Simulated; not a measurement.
# KCaF3 (model cell, started as cubic perovskite with Ca in the octahedra): from the cell to its phonons, part 2 of 2

Wanted: vibrations and spectra of KCaF3 (model cell, started as cubic perovskite with Ca in the octahedra); the cell is already relaxed. After the zone centre comes a 4×4×4 q mesh on a 8×8×8 k mesh.

DFT LDA, scalar-relativistic, plane waves, PAW.

So far. Step 2 (Zone-centre response): Before it was imposed, the acoustic sum rule was missed by 2.4e-4 eV/Å² and the charge sum rule by 2.2e-6 e. Small misses are needed for a sound result but don't prove that mesh and cutoff are converged. The lowest optical mode is imaginary, 65.6i cm⁻¹, so the energy falls along it.

The structure was built from a prototype and need not be the compound's stable phase.

## 3. Response at finite wavevector

Stability and thermal properties need the whole zone. Linear response on a 4×4×4 q mesh gives force constants as far as a supercell of that size would, and the tensors from the zone-centre run are typed in so that the long-range dipole term is interpolated apart.

File input.yaml:

```yaml
crystal:
  lattice:
    - [4.3207109843, 0.0, 0.0]
    - [0.0, 4.3207109843, 0.0]
    - [0.0, 0.0, 4.3207109843]
  atoms:
    - { symbol: K, position: [0.0, 0.0, 0.0] }
    - { symbol: Ca, position: [0.5, 0.5, 0.5] }
    - { symbol: F, position: [0.5, 0.5, 0.0] }
    - { symbol: F, position: [0.5, 0.0, 0.5] }
    - { symbol: F, position: [0.0, 0.5, 0.5] }
kpoints:
  mp_grid: { grid: [8, 8, 8] }
hamiltonian:
  xc: lda
scf:
  occupations: { method: fixed }
output:
  eigenvalues: true
phonons:
  method: dfpt
  qmesh: [4, 4, 4]
  temperatures: { t_max: 1000, t_step: 50 }
  qpath:
    path:
      - [[0.0, 0.0, 0.0], [0.0, 0.5, 0.0], [0.5, 0.5, 0.0], [0.0, 0.0, 0.0], [0.5, 0.5, 0.5], [0.0, 0.5, 0.0]]
      - [[0.5, 0.5, 0.5], [0.5, 0.5, 0.0]]
    npoints: 10
  non_analytic_term:
    high_frequency_dielectric_tensor: [[2.1384, 0.0, 0.0], [0.0, 2.1384, 0.0], [0.0, 0.0, 2.1384]]
    born_effective_charges:
      - { species: K, tensor: [[1.1867, 0.0, 0.0], [0.0, 1.1867, 0.0], [0.0, 0.0, 1.1867]] }
      - { species: Ca, tensor: [[2.343, 0.0, 0.0], [0.0, 2.343, 0.0], [0.0, 0.0, 2.343]] }
      - { species: F, tensor: [[-0.9112, 0.0, 0.0], [0.0, -0.9112, 0.0], [0.0, 0.0, -1.7073]] }
      - { species: F, tensor: [[-0.9112, 0.0, 0.0], [0.0, -1.7073, 0.0], [0.0, 0.0, -0.9112]] }
      - { species: F, tensor: [[-1.7073, 0.0, 0.0], [0.0, -0.9112, 0.0], [0.0, 0.0, -0.9112]] }
    source: "zone-centre run at this cell"
```

Launch:

```console
> dft run input.yaml --threads 4 --pin off --max-ram 14336MiB --backend cpu --events-out ev --progress --plain --runs-dir out
```

Numbers of over 12 decimals in the logs are rounded to 6 here.

Output:

```text
[...]
Crystal: 5 atoms, lattice volume = 80.661 Å³
Basis set: ecut = 420 eV, 1575 PW (Γ), exchange–correlation on 60×60×60 points (8 copies of the dense FFT grid, shifted against one another)
Bands: 25, of which v1, the nominal top of the filled ones, is band 20 counted from 1 (19 counted from 0)
Symmetry: 48 space group operations
k-points: 35 of 512
[...]
SCF iter   1: F=—  HF=-5659.179344 eV  |F-HF|=—  |Δ(HF+E_count)|=         —  Δρ=1.76e-2  dr2=1.82e-1  ethr=1.77e-3  ⟨swp⟩=4.9  Hψ=3515  notcnv=0  defer=71
[...]
SCF iter   9: F=-5659.127319 eV  HF=-5659.127319 eV  |F-HF|=0.00e0  |Δ(HF+E_count)|=  3.64e-12  Δρ=3.32e-8  dr2=6.85e-13  ethr=1.00e-12  ⟨swp⟩=11.6  Hψ=5821  notcnv=0
SCF 1 converged in 9 iterations: F = -5659.127319 eV  dr2 = 6.85e-13
[...]
NSCF: frozen V_eff on 35 k-points
[...]
DFPT response loops at q = (0, 0, 0) (fractional): preconditioner auto → none (the input reference at scf.mixing.eps_inf says where Resta's filter doesn't serve); β = 0.50; Broyden in place of MSR1
[...]
SCF converged after 9 iterations
Free energy (F): -5659.127319 eV
[...]
Internal energy: -5659.127319 eV  (E = F + TS)
E sigma→0 (E₀):  -5659.127319 eV
Fermi energy:    1.544479 eV
[...]
--- Band table (eV; the first three rows and the last of 35) ---
  k-point 0: bands = [... 16 lower, 1.0821, 1.4414, 1.4414, 1.4414, 7.8552, 10.5977, 10.5977, 10.5977, ... 1 higher]
  k-point 1: bands = [... 16 lower, 1.0569, 1.2526, 1.4280, 1.4280, 8.0789, 10.6541, 10.7237, 10.7237, ... 1 higher]
  k-point 2: bands = [... 16 lower, 0.9689, 0.9977, 1.4003, 1.4003, 8.6751, 10.8053, 11.0047, 11.0535, ... 1 higher]
  k-point 34: bands = [... 16 lower, 0.0520, 1.5445, 1.5445, 1.5445, 11.4399, 11.4399, 11.4399, 12.1453, ... 1 higher]
--- Phonons (Γ-DFPT): 4 representative perturbations + reference (Σ response iterations 12) ---
  ASR residual: 1.290e-5 → 0.000e0 eV/Å²; symmetrization residual: 3.597e-6 eV/Å²
  ASR residual per site (eV/Å²): 1.11e-5 1.29e-5 6.21e-6 6.21e-6 6.21e-6
[...]
--- Phonons (arbitrary-q DFPT): 10 irreducible q on the 4×4×4 mesh ---
  q = [0.0000, 0.0000, 0.0000] (star 1, of the zone-centre solve; hermiticity 6.27e-7, symmetrization 5.91e-13): -65.61 -65.61 -65.61 -14.95 -14.95 -14.95 -0.00 -0.00 0.00 173.75 173.75 173.75 471.51 471.51 471.51
  q = [0.0000, 0.0000, 0.2500] (star 6, 9 solved perturbations in 1560 linear systems a pass and spin channel, the states on 200 of 512 k-point pairs; hermiticity 7.35e-7, symmetrization 1.26e-13): -59.33 -59.33 -18.70 -18.70 36.36 64.12 64.12 92.84 139.47 163.41 163.41 274.80 471.33 471.33 532.46
[...]
q = [0.0000, 0.2500, -0.5000] (star 12, 15 solved perturbations on 200 of 512 k-point pairs; hermiticity 4.30e-7, symmetrization 1.06e-14): -88.43 -55.42 -45.47 -33.26 49.84 94.93 114.27 122.27 138.00 176.94 249.26 353.13 444.48 470.97 513.91
[...]
sum rule: each row above includes the acoustic sum rule's correction from the zone centre's row sums; it moved no ω² by more than (0.30 cm⁻¹)²
  mesh force constants: q→R imaginary residual 7.55e-19; ASR residual 1.290e-5 → 0.000e0 eV/Å²; symmetrization residual 1.066e-14 eV/Å²
  interpolated dispersion: 63 rows × 15 modes
  density of states and harmonic sums: on the 16×16×16 q-mesh, interpolated from the force constants of a 4×4×4 supercell (with the dipole–dipole term of supplied tensors)
  largest difference from the sums on the solved wave vectors: F 9.69e-2 eV, S 1.21e-4 and C_V 2.38e-5 eV/K
  zero-point energy: 0.167737 eV/cell   skipped modes (ω ≤ 0): 686, of them read as no rigid motion or as one in doubt: 683 (4.098e0 modes/cell left out, lowest -112.62 cm⁻¹)   left out of the sums: 2.73e-1 of the cell's modes: C_V's classical limit lies that fraction below 3 k_B per atom; for a crystal, a wire or a layer, F and S can be off by more, and a phonons.interpolated_qmesh denser along its periods is the remedy for the sampling
```

Run time: 12 min. Hardware: 4 threads of Arm Neoverse V1, shared host; peak memory 2.4 GiB.

Numbers from this step:

* sum-rule residual before enforcement: 1.29e-5 eV/Å²
* lowest frequency on the path: -112.6 cm⁻¹
* highest frequency on the path or at a solved wavevector: 555.6 cm⁻¹
* lowest mode on the q mesh (acoustic modes at Γ apart): -112.6 cm⁻¹

Frequencies (cm⁻¹) solved at each irreducible wavevector; negative means imaginary. Frequencies by wavevector, by row:

```
q in reciprocal lattice units  star  mode 1  mode 2  mode 3  mode 4  mode 13  mode 14  mode 15
                        0 0 0     1   -65.6   -65.6   -65.6   -14.9    471.5    471.5    471.5
                     0 0 0.25     6   -59.3   -59.3   -18.7   -18.7    471.3    471.3    532.5
                     0 0 -0.5     3   -50.1   -50.1   -28.2   -28.2    471.1    471.1    487.6
                  0 0.25 0.25    12   -78.2   -59.8   -49.9    25.1    457.2    471.1    536.1
                  0 0.25 -0.5    12   -88.4   -55.4   -45.5   -33.3    444.5      471    513.9
                  0 -0.5 -0.5     3  -111.3   -71.2   -71.2      30    428.1    470.8    507.9
               0.25 0.25 0.25     8   -79.5   -72.2   -72.2   -30.7    456.9    456.9    541.1
               0.25 0.25 -0.5    12   -92.1     -83   -66.5   -47.4    440.1    456.7      528
               0.25 -0.5 -0.5     6    -112     -88     -88   -39.7    427.9    449.2    524.2
               -0.5 -0.5 -0.5     1  -112.6  -112.6  -112.6   -49.1    427.8    427.8    523.1
```

Interpolated from a 4×4×4 q mesh, with the LO-TO term (at Γ the limit along the path; where Γ stands inside the path, tables give the limit on arrival). The phonon branches at the labelled points (cm⁻¹):

```csv
point,branch 1,branch 2,branch 3,branch 4,branch 12,branch 13,branch 14,branch 15
Γ,-66,-66,-15,-15,212,472,472,556
halfway,-59,-59,-19,-19,275,471,471,532
X,-50,-50,-28,-28,366,471,471,488
halfway,-88,-55,-46,-33,353,444,471,514
M,-111,-71,-71,30,340,428,471,508
halfway,-78,-60,-50,25,271,457,471,536
Γ,-66,-66,-15,-15,212,472,472,556
halfway,-80,-72,-72,-31,268,457,457,541
R,-113,-113,-113,-49,326,428,428,523
halfway,-92,-83,-66,-47,343,440,457,528
X,-50,-50,-28,-28,366,471,471,488
jump to R,-113,-113,-113,-49,326,428,428,523
halfway,-112,-88,-88,-40,333,428,449,524
M,-111,-71,-71,30,340,428,471,508
```

Tetrahedra on a 16×16×16 mesh, mean over bins of 10 cm-1. Interpolated from a 4×4×4 q mesh. The phonon density of states by wavenumber; read off at these points:

wavenumber (cm⁻¹), phonon density of states (1/cm⁻¹/cell) and a bar:
```
     -115     0.0041 ##
      -95     0.0264 ###########
      -65     0.0728 ##############################
      -45     0.0626 ##########################
      -25     0.0276 ###########
        5     0.0121 #####
       25     0.0216 #########
       45     0.0214 #########
       65     0.0262 ###########
       95     0.0191 ########
      115     0.0284 ############
      135     0.0318 #############
      165     0.0436 ##################
      175     0.0464 ###################
      185     0.0396 ################
      205     0.0116 #####
      235     0.0109 ####
      255     0.0112 #####
      275     0.0118 #####
      305     0.0139 ######
      325     0.0212 #########
      345     0.0125 #####
      375     0.0000 
      395     0.0000 
      415     0.0000 
      435     0.0258 ###########
      465     0.0727 ##############################
      485     0.0000 
      505     0.0040 ##
      525     0.0403 #################
      535     0.0231 ##########
      555     0.0015 #
```

The partial phonon density of states has structure finer than the step of the table below, so its rows give means over 25 cm⁻¹, whole bins alone (the curve runs from -122 to 580 cm⁻¹). Peaks (cm⁻¹: height): Ca 156.3: 0.0117, 240.2: 0.0115, 279.9: 0.0119, 332.9: 0.0201, 465.3: 0.0167, 527.1: 0.00487; F -68.8: 0.0389, 28.3: 0.0205, 169.6: 0.03, 465.3: 0.0489, 527.1: 0.0309; K -46.7: 0.0377, 72.4: 0.0122, 103.3: 0.0123.

Phonopy on the run's constants, 13x13x13 mesh, Gaussian sigma 5.0 cm-1. Interpolated from a 4×4×4 q mesh. Table of partial phonon density of states by wavenumber; means over each step; values in 1/cm⁻¹/cell:

```csv
wavenumber (cm⁻¹),Ca,F,K
-100,1.7e-5,0.0231,6.6e-4
-75,8.4e-5,0.0325,0.0156
-50,2.4e-4,0.0252,0.0324
-25,6.4e-4,0.0134,0.0128
0,3.6e-4,0.00410,0.00246
25,0.00119,0.0171,0.00889
50,0.00132,0.0137,0.00767
75,0.00177,0.0151,0.00974
100,0.00220,0.0116,0.0102
125,0.00493,0.0191,0.00794
150,0.00983,0.0261,0.00426
175,0.00935,0.0295,0.00354
200,0.00726,0.0130,0.00160
225,0.00653,0.00374,3.7e-4
250,0.00620,0.00361,4.4e-4
275,0.00946,0.00337,3.8e-4
300,0.00946,0.00277,2.4e-4
325,0.0170,0.00233,4.1e-4
350,0.00931,9.8e-4,1.9e-4
375,5.4e-4,7.4e-5,2.2e-6
400,4.0e-8,2.8e-6,0
425,6.6e-4,0.00870,6.2e-7
450,0.00701,0.0311,9.4e-6
475,0.00844,0.0240,5.8e-7
500,5.0e-4,0.00415,2.4e-5
525,0.00387,0.0237,1.1e-4
550,0.00184,0.00561,5.1e-5
```

Symmetry leaves 10 wavevectors to solve. The lowest mode among them, the acoustic zeros apart, lies at q = (-0.5, -0.5, -0.5) and is imaginary, 112.6i cm⁻¹, so the energy falls along it.

## 4. What came out

```json
{"space group (within 0.01 Å)": "Pm-3m", "volume per atom": "16.1 Å³", "gap on the k-mesh": "6.31 eV", "highest optical mode at the zone centre (no LO-TO term)": "472 cm⁻¹", "top of the zone-centre spectrum with the field": "556 cm⁻¹", "lowest optical zone-centre mode": "-65.6 cm⁻¹", "mean high-frequency dielectric constant": "2.14", "largest Born charge (third of the trace)": "2.34 e", "lowest mode on the q mesh (acoustic modes at Γ apart)": "-113 cm⁻¹", "highest frequency on the path or at a solved wavevector": "556 cm⁻¹", "imaginary modes on the 4×4×4 q mesh": "yes"}
```

Modes are clearly imaginary (beyond 10i cm⁻¹) at 10 of the 10 irreducible wavevectors, most at q = (-0.5, -0.5, -0.5) (112.6i cm⁻¹), so this structure is not a minimum of the energy. Without the field, the optical modes at Γ span -66 to 472 cm⁻¹ (negative means imaginary). The highest mode in this list at Γ, 471.5 cm⁻¹, is mostly motion of F (72 % of the kinetic energy). With the macroscopic field of the longitudinal modes the top of the zone-centre spectrum lies at 556 cm⁻¹, against 472 cm⁻¹ without it. Among the real modes, the strongest infrared line is at 472 cm⁻¹. The starting cell was built on a prototype and not taken from a measurement, so the phase need not exist. These are harmonic frequencies at zero temperature: anharmonic shifts, linewidths and thermal expansion are left out.

[Logs are printed without paths, hosts, clocks, repeated set-up lines and the standing remarks that a program may print on its own settings, such as how far it seeks lower states.]

[Hosts, paths, dates, database ids (printed as entryN), source tags and the programs' standing remarks are cut or masked in the printed files.]
